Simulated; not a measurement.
# In3GaP4 (In on 75 % of the Ga sites, one arrangement): spectral function in the small cell's zone

Wanted: the spectral function A(k,E) of In3GaP4 (In on 75 % of the Ga sites, one arrangement) along the parent's path. Spin–orbit coupling is left out of the bands unless a step names it.

Method: DFT, LDA, plane-wave PAW, scalar-relativistic; PAW set soft_1.

The structure was built from a prototype and need not be the compound's stable phase.

## Step 1: Starting point

The structure is orthorhombic, space group Amm2 (No. 38). Conventional cell: a = 4.076 Å, b = 8.152 Å, c = 11.529 Å, α = 90.00°, β = 90.00°, γ = 90.00°. Nearest to In lie 4 P at 2.50 Å. Nearest to Ga lie 4 P at 2.50 Å. Nearest to P lie 4 In at 2.50 Å. Nearest to P lie 3 In at 2.50 Å and 1 Ga at 2.50 Å. P has 2 In at 2.50 Å and 2 Ga at 2.50 Å nearest. It derives from GaP. How the cell was made: substitutional alloy; site: Ga; solute: In; fraction 0.75; sites picked by the rule 'random', which a small cell need not show; lattice typed at the start; fraction of InP: 0.75. Farther neighbours are not listed.

## Step 2: Relaxation

Atoms near a foreign or missing neighbour move off the ideal sites, so they are relaxed first.

Contents of input.yaml:

```yaml
crystal:
  lattice:
    - [0.0, 5.7645, 5.7645]
    - [5.7645, 0.0, 5.7645]
    - [5.7645, 5.7645, 0.0]
  atoms:
    - { symbol: In, position: [0.0, 0.0, 0.0] }
    - { symbol: In, position: [0.0, 0.0, 0.5] }
    - { symbol: In, position: [0.0, 0.5, 0.0] }
    - { symbol: In, position: [0.0, 0.5, 0.5] }
    - { symbol: In, position: [0.5, 0.0, 0.0] }
    - { symbol: Ga, position: [0.5, 0.0, 0.5] }
    - { symbol: Ga, position: [0.5, 0.5, 0.0] }
    - { symbol: In, position: [0.5, 0.5, 0.5] }
    - { symbol: P, position: [0.125, 0.125, 0.125] }
    - { symbol: P, position: [0.125, 0.125, 0.625] }
    - { symbol: P, position: [0.125, 0.625, 0.125] }
    - { symbol: P, position: [0.125, 0.625, 0.625] }
    - { symbol: P, position: [0.625, 0.125, 0.125] }
    - { symbol: P, position: [0.625, 0.125, 0.625] }
    - { symbol: P, position: [0.625, 0.625, 0.125] }
    - { symbol: P, position: [0.625, 0.625, 0.625] }
kpoints:
  mp_grid: { grid: [4, 4, 4] }
scf:
  occupations: { method: fermi_dirac, width: 0.02 }
  n_extra_bands: 18
hamiltonian:
  xc: lda
  pseudopotentials: { kind: paw, paw: { folder: soft_1 }, xc_functional: pbe }
output:
  forces: true
relax:
  f_tol: 0.03
  max_steps: 40
```

Command:

```bash
$ dft run input.yaml --threads 4 --pin off --max-ram 11264MiB --backend cpu --events-out ev --progress --plain --runs-dir out
```

Numbers of over 12 decimals in the logs are rounded to 6 here.

The log of the run:

```text
scf.n_extra_bands = 18 over 72 filled bands (N_el = 144.0): the run solves 90 bands
Engine: dft, aarch64-unknown-linux-gnu
Pseudopotentials: kind: paw
Pseudopotential: In, paw, valence charge 13, recommended cutoff 420 eV (normal), soft_1/In.paw
Pseudopotential: Ga, paw, valence charge 13, recommended cutoff 420 eV (normal), soft_1/Ga.paw
Pseudopotential: P, paw, valence charge 5, recommended cutoff 420 eV (normal), soft_1/P.paw
Functional definition: SPW92
  exchange = slater_x
  correlation = pw_c
Crystal: 16 atoms, lattice volume = 383.102 Å³
Basis set: ecut = 420 eV, 7583 PW (Γ)
Bands: 90, of which v1, the nominal top of the filled ones, is band 72 counted from 1 (71 counted from 0)
Symmetry: 8 space group operations
Space group: Amm2 (ITA 38), of the structure as read, at distance tolerance 7.3e-5 Å
k-points: 18 of 64 (time reversal used)
Non-local potential: In, projectors of the file, l = 0: 2, l = 1: 2, l = 2: 2, l = 3: 1
Non-local potential: Ga, projectors of the file, l = 0: 2, l = 1: 2, l = 2: 3, l = 3: 1
Non-local potential: P, projectors of the file, l = 0: 2, l = 1: 2, l = 2: 1
PAW form: soft (Blöchl's): semilocal exchange-correlation on the pseudo side does not see the compensation charge
PAW frozen core: In, regenerated for the run's functional, and the local potential with it (the file was generated under x = pbe(κ = 0.804, μ = 0.219515), c = pbe(β = 0.066725))
PAW frozen core: Ga, regenerated for the run's functional, and the local potential with it (the file was generated under x = pbe(κ = 0.804, μ = 0.219515), c = pbe(β = 0.066725))
PAW frozen core: P, regenerated for the run's functional, and the local potential with it (the file was generated under x = pbe(κ = 0.804, μ = 0.219515), c = pbe(β = 0.066725))
PAW one-centre angular grid: In, 590 points (default); XC on 64 Gauss nodes
PAW one-centre angular grid: Ga, 590 points (default); XC on 64 Gauss nodes
PAW one-centre angular grid: P, 110 points (default); XC on 64 Gauss nodes
Initial density: superposition of atomic densities (chi_scale 0.1, normalization cell, long waves kept (reshape's long-wave potential 0.01 eV rms))
Initial wavefunctions: pseudopotential atomic-orbital guess
Functional: x = slater, c = lda
SCF iter   1: F=—  HF=-45970.234524 eV  |F-HF|=—  |Δ(HF+E_count)|=         —  Δρ=3.50e-2  dr2=6.04e0  ethr=3.10e-3  ⟨swp⟩=8.2  Hψ=7648  notcnv=0  defer=21
preconditioner: auto → Resta (q_TF=auto, 2.318 Å⁻¹)  ε∞=3.9  [insulator: Δε(μ)=0.842 eV  Ē_g=13.311 eV  σ=0.020 eV  W_gap=1.00  n_scr=64 (ndim 8)  ℏωp=22.8 eV  f_vac=0.000  D(μ)=0.00/eV (n_scr^D=0)  ε∞_Penn≈3.9]
SCF iter   2: F=—  HF=-45968.648671 eV  |F-HF|=—  |Δ(HF+E_count)|=    1.59e0  Δρ=1.87e-2  dr2=1.24e0  ethr=3.10e-3  ⟨swp⟩=2.3  Hψ=2384  notcnv=0  defer=209
SCF iter   3: F=—  HF=-45968.379384 eV  |F-HF|=—  |Δ(HF+E_count)|=   2.69e-1  Δρ=4.58e-3  dr2=9.45e-2  ethr=8.59e-4  ⟨swp⟩=3.2  Hψ=2910  notcnv=0  defer=209
SCF iter   4: F=—  HF=-45968.349322 eV  |F-HF|=—  |Δ(HF+E_count)|=   3.01e-2  Δρ=2.11e-3  dr2=1.79e-2  ethr=6.56e-5  ⟨swp⟩=3.1  Hψ=2926  notcnv=0  defer=207
SCF iter   5: F=—  HF=-45968.340037 eV  |F-HF|=—  |Δ(HF+E_count)|=   9.29e-3  Δρ=7.05e-4  dr2=2.26e-3  ethr=1.24e-5  ⟨swp⟩=2.1  Hψ=3034  notcnv=0  defer=207
SCF iter   6: F=—  HF=-45968.340717 eV  |F-HF|=—  |Δ(HF+E_count)|=   6.80e-4  Δρ=2.56e-4  dr2=2.20e-4  ethr=1.57e-6  ⟨swp⟩=3.0  Hψ=2777  notcnv=0  defer=207
SCF iter   7: F=-45968.340774 eV  HF=-45968.340774 eV  |F-HF|=7.37e-7  |Δ(HF+E_count)|=   5.70e-5  Δρ=3.21e-5  dr2=4.92e-6  ethr=1.56e-8  ⟨swp⟩=4.0  Hψ=6326  notcnv=0
SCF 1 converged in 7 iterations: F = -45968.340774 eV  dr2 = 4.92e-6
  greatest PAW one-centre occupation: 0.995 electrons in one spin orbital (limit 2), on the Ga atom at site 6 (counted from 0), in its partial waves of l = 2
relax step   1: F+E_penalty+E_count = -45968.34077361 eV  Δ(F+E_penalty+E_count) = +0.000e0 eV  max|allowed force component| = 1.278e0 eV/Å  Δτ_max = 0.0000 Å  (7 SCF iters, dr2 threshold 2.25e-5 eV, accepted)
Initial density: handed on by an earlier stage of this run
Initial wavefunctions: those handed on with the density
iter 1 solved again at ethr=6.29e-5 eV; its pass at ethr=3.10e-3 eV (dr2=9.05e-2 eV) is discarded
SCF iter   1: F=—  HF=-45968.744689 eV  |F-HF|=—  |Δ(HF+E_count)|=         —  Δρ=4.27e-3  dr2=9.59e-2  ethr=6.29e-5  ⟨swp⟩=2.0  Hψ=5843  notcnv=0  defer=191
preconditioner: auto → Resta (q_TF=auto, 2.318 Å⁻¹)  ε∞=3.8  [insulator: Δε(μ)=0.459 eV  Ē_g=13.500 eV  σ=0.020 eV  W_gap=1.00  n_scr=64 (ndim 8)  ℏωp=22.8 eV  f_vac=0.009  D(μ)=0.00/eV (n_scr^D=0)  ε∞_Penn≈3.8]
SCF iter   2: F=—  HF=-45968.727082 eV  |F-HF|=—  |Δ(HF+E_count)|=   1.76e-2  Δρ=2.27e-3  dr2=1.83e-2  ethr=6.29e-5  ⟨swp⟩=3.1  Hψ=2056  notcnv=0  defer=191
SCF iter   3: F=—  HF=-45968.723855 eV  |F-HF|=—  |Δ(HF+E_count)|=   3.23e-3  Δρ=4.90e-4  dr2=9.82e-4  ethr=1.27e-5  ⟨swp⟩=2.4  Hψ=2029  notcnv=0  defer=191
SCF iter   4: F=-45968.723745 eV  HF=-45968.723772 eV  |F-HF|=2.73e-5  |Δ(HF+E_count)|=   8.33e-5  Δρ=9.35e-5  dr2=4.81e-5  ethr=6.94e-8  ⟨swp⟩=3.9  Hψ=6679  notcnv=0
SCF 2 converged in 4 iterations: F = -45968.723745 eV  dr2 = 4.81e-5
relax step   2: F+E_penalty+E_count = -45968.72374479 eV  Δ(F+E_penalty+E_count) = -3.830e-1 eV  max|allowed force component| = 2.234e-1 eV/Å  Δτ_max = 0.1349 Å  (4 SCF iters, dr2 threshold 1.00e-4 eV, accepted)
SCF iter   1: F=—  HF=-45968.734720 eV  |F-HF|=—  |Δ(HF+E_count)|=         —  Δρ=8.22e-4  dr2=2.50e-3  ethr=1.53e-5  ⟨swp⟩=4.5  Hψ=4124  notcnv=0  defer=191
preconditioner: auto → Resta (q_TF=auto, 2.318 Å⁻¹)  ε∞=3.8  [insulator: Δε(μ)=0.442 eV  Ē_g=13.502 eV  σ=0.020 eV  W_gap=1.00  n_scr=64 (ndim 8)  ℏωp=22.8 eV  f_vac=0.008  D(μ)=0.00/eV (n_scr^D=0)  ε∞_Penn≈3.8]
SCF iter   2: F=—  HF=-45968.734113 eV  |F-HF|=—  |Δ(HF+E_count)|=   6.07e-4  Δρ=4.50e-4  dr2=7.50e-4  ethr=1.74e-6  ⟨swp⟩=1.9  Hψ=2011  notcnv=0  defer=191
SCF iter   3: F=—  HF=-45968.733871 eV  |F-HF|=—  |Δ(HF+E_count)|=   2.42e-4  Δρ=4.46e-5  dr2=1.83e-5  ethr=5.21e-7  ⟨swp⟩=2.1  Hψ=1994  notcnv=0  defer=191
SCF iter   4: F=-45968.733865 eV  HF=-45968.733866 eV  |F-HF|=6.90e-7  |Δ(HF+E_count)|=   5.52e-6  Δρ=1.77e-5  dr2=1.94e-6  ethr=2.17e-9  ⟨swp⟩=6.0  Hψ=6244  notcnv=0
SCF 3 converged in 4 iterations: F = -45968.733865 eV  dr2 = 1.94e-6
relax step   3: F+E_penalty+E_count = -45968.73386516 eV  Δ(F+E_penalty+E_count) = -1.012e-2 eV  max|allowed force component| = 4.353e-2 eV/Å  Δτ_max = 0.0186 Å  (4 SCF iters, dr2 threshold 3.12e-6 eV, accepted)
SCF iter   1: F=—  HF=-45968.734363 eV  |F-HF|=—  |Δ(HF+E_count)|=         —  Δρ=1.33e-4  dr2=4.79e-5  ethr=4.00e-7  ⟨swp⟩=3.1  Hψ=3973  notcnv=0  defer=191
preconditioner: auto → Resta (q_TF=auto, 2.318 Å⁻¹)  ε∞=3.8  [insulator: Δε(μ)=0.451 eV  Ē_g=13.503 eV  σ=0.020 eV  W_gap=1.00  n_scr=64 (ndim 8)  ℏωp=22.8 eV  f_vac=0.008  D(μ)=0.00/eV (n_scr^D=0)  ε∞_Penn≈3.8]
SCF iter   2: F=—  HF=-45968.734303 eV  |F-HF|=—  |Δ(HF+E_count)|=   6.09e-5  Δρ=6.50e-5  dr2=1.19e-5  ethr=3.32e-8  ⟨swp⟩=2.4  Hψ=2648  notcnv=0  defer=191
SCF iter   3: F=—  HF=-45968.734299 eV  |F-HF|=—  |Δ(HF+E_count)|=   3.29e-6  Δρ=1.01e-5  dr2=4.95e-7  ethr=8.27e-9  ⟨swp⟩=2.1  Hψ=2639  notcnv=0  defer=191
SCF iter   4: F=-45968.734299 eV  HF=-45968.734299 eV  |F-HF|=2.77e-8  |Δ(HF+E_count)|=   1.06e-7  Δρ=2.40e-6  dr2=4.62e-8  ethr=6.94e-11  ⟨swp⟩=6.0  Hψ=5720  notcnv=0
SCF 4 converged in 4 iterations: F = -45968.734299 eV  dr2 = 4.62e-8
relax step   4: F+E_penalty+E_count = -45968.73429914 eV  Δ(F+E_penalty+E_count) = -4.340e-4 eV  max|allowed force component| = 1.380e-2 eV/Å  Δτ_max = 0.0026 Å  (4 SCF iters, accepted)
SCF converged after 4 iterations
Free energy (F): -45968.734299 eV
Harris-Foulkes:  -45968.734299 eV  (|F-HF|=2.77e-8)
Internal energy: -45968.734299 eV  (E = F + TS)
E sigma→0 (E₀):  -45968.734299 eV
Entropy (-TS):   -0.000000 eV (-0.000 meV/atom)
Fermi energy:    7.055276 eV
--- Per-component energies (eV) ---
  E_band       = -468.254984
  E_kinetic    = 2092.800534
  E_local      = -11425.480473  (includes V_loc(G=0)·N_el)
  E_nonlocal   = 2067.902247
  E_hartree    = 5252.161734
  E_xc         = -1553.395970
  E_vxc        = -1143.579834  (∫ρ·V_xc dr)
  E_paw        = -32485.070684  (= ΣΔE_a)
  E_vpaw       = -2564.223389  (= ΣTr[D̂ρ^β])
  E_aug_tail   = 0.000096  (compensation charges beyond the density's cutoff)
  E_ewald      = -9923.754766
  E_core_change = 6.102983  (= ΣΔE_core)
  E_smearing   = -0.000000  (= −TS)
  E_closure    = -0.000000  (closes the sum)
  Σ components = -45968.734299   (vs F -45968.734299, Δ=0.00e0)
--- Forces (eV/Å), atoms counted from 1 ---
  atom   1  In     0.00535049    -0.00261501    -0.00261501
  atom   2  In    -0.00266143    -0.00000000    -0.00000000
  atom   3  In    -0.00266143    -0.00000000    -0.00000000
  atom   4  In     0.00535049    -0.00261501    -0.00261501
  atom   5  In     0.00535049     0.00261501     0.00261501
  atom   6  Ga     0.01379121    -0.00000000     0.00000000
  atom   7  Ga     0.01379121    -0.00000000     0.00000000
  atom   8  In     0.00535049     0.00261501     0.00261501
  atom   9  P     -0.00008291     0.00000000     0.00000000
  atom  10  P     -0.00694203     0.00437998     0.00437998
  atom  11  P     -0.00694203     0.00437998     0.00437998
  atom  12  P     -0.00008291     0.00000000     0.00000000
  atom  13  P     -0.00790144     0.00000000    -0.00000000
  atom  14  P     -0.00694203    -0.00437998    -0.00437998
  atom  15  P     -0.00694203    -0.00437998    -0.00437998
  atom  16  P     -0.00790144     0.00000000    -0.00000000
  max |Σ_I F_I| component: 7.53e-5 eV/Å
--- Relaxed structure (4 steps of the walk, 4 accepted, 0 SCFs on fresh bases) ---
  F+E_penalty+E_count = -45968.73429914 eV   max|allowed force component| = 1.380e-2 eV/Å
  atoms:
    - { symbol: In, position: [-0.000384268, -0.000171165, -0.000171165] }
    - { symbol: In, position: [-0.000743168, 0.000743168, 0.500743] }
    - { symbol: In, position: [-0.000743168, 0.500743, 0.000743168] }
    - { symbol: In, position: [-0.000384268, 0.499829, 0.499829] }
    - { symbol: In, position: [0.500727, -0.000171165, -0.000171165] }
    - { symbol: Ga, position: [0.499906, 9.439259612453732e-5, 0.500094] }
    - { symbol: Ga, position: [0.499906, 0.500094, 9.439259612453732e-5] }
    - { symbol: In, position: [0.500727, 0.499829, 0.499829] }
    - { symbol: P, position: [0.124772, 0.125228, 0.125228] }
    - { symbol: P, position: [0.141088, 0.119686, 0.619686] }
    - { symbol: P, position: [0.141088, 0.619686, 0.119686] }
    - { symbol: P, position: [0.124772, 0.625228, 0.625228] }
    - { symbol: P, position: [0.615095, 0.134905, 0.134905] }
    - { symbol: P, position: [0.619540, 0.119686, 0.619686] }
    - { symbol: P, position: [0.619540, 0.619686, 0.119686] }
    - { symbol: P, position: [0.615095, 0.634905, 0.634905] }
```

Run time: 39 s. Hardware: 4 threads of Arm Neoverse V1, shared host; peak memory 1.1 GiB.

Relaxation path:

```csv
step,energy less that of the first step (eV),largest force component (eV/Å)
1,0.0000,1.2783
2,-0.3830,0.2234
3,-0.3931,0.0435
4,-0.3935,0.0138
```

Forces are held to the 8 operations that the run works with; a distortion that breaks them can't arise in this run.

The atoms that moved most (Å):

```csv
atom,dx,dy,dz,length
P13,0.114,0.000,0.000,0.114
P16,0.114,0.000,0.000,0.114
P14,-0.061,-0.062,-0.062,0.107
P15,-0.061,-0.062,-0.062,0.107
P10,-0.061,0.062,0.062,0.107
P11,-0.061,0.062,0.062,0.107
In2,0.009,0.000,0.000,0.009
In3,0.009,0.000,0.000,0.009
```

Final coordinates:

```cif
data_structure
_symmetry_space_group_name_H-M 'P 1'
_symmetry_Int_Tables_number 1
_cell_length_a 8.1522
_cell_length_b 8.1522
_cell_length_c 8.1522
_cell_angle_alpha 60.000
_cell_angle_beta 60.000
_cell_angle_gamma 60.000
_cell_volume 383.10
loop_
_atom_site_label
_atom_site_type_symbol
_atom_site_fract_x
_atom_site_fract_y
_atom_site_fract_z
_atom_site_occupancy
In1 In 0.99962 0.99983 0.99983 1
In2 In 0.99926 0.00074 0.50074 1
In3 In 0.99926 0.50074 0.00074 1
In4 In 0.99962 0.49983 0.49983 1
In5 In 0.50073 0.99983 0.99983 1
Ga6 Ga 0.49991 0.00009 0.50009 1
Ga7 Ga 0.49991 0.50009 0.00009 1
In8 In 0.50073 0.49983 0.49983 1
P9 P 0.12477 0.12523 0.12523 1
P10 P 0.14109 0.11969 0.61969 1
P11 P 0.14109 0.61969 0.11969 1
P12 P 0.12477 0.62523 0.62523 1
P13 P 0.61510 0.13490 0.13490 1
P14 P 0.61954 0.11969 0.61969 1
P15 P 0.61954 0.61969 0.11969 1
P16 P 0.61510 0.63490 0.63490 1
```

This step gave:

```yaml
free_energy: -45968.7343 eV
fermi_energy: 7.055 eV
gap_by_band_count: 0.4498 eV
symmetry_operations: 8
```

The relaxation ends 25 meV an atom lower, with a largest force component of 0.014 eV/Å.

(Part 1 of 3 ends here.)

[Logs are printed without paths, hosts, clocks, repeated set-up lines and the standing remarks that a program may print on its own settings, such as how far it seeks lower states.]

[Hosts, paths, dates, database ids (printed as entryN), source tags and the programs' standing remarks are cut or masked in the printed files.]

[Maps of the electrostatic potential energy from the program leave out the sawtooth potential of an applied field or a dipole correction, so their vacuum need not be flat; work functions include it.]
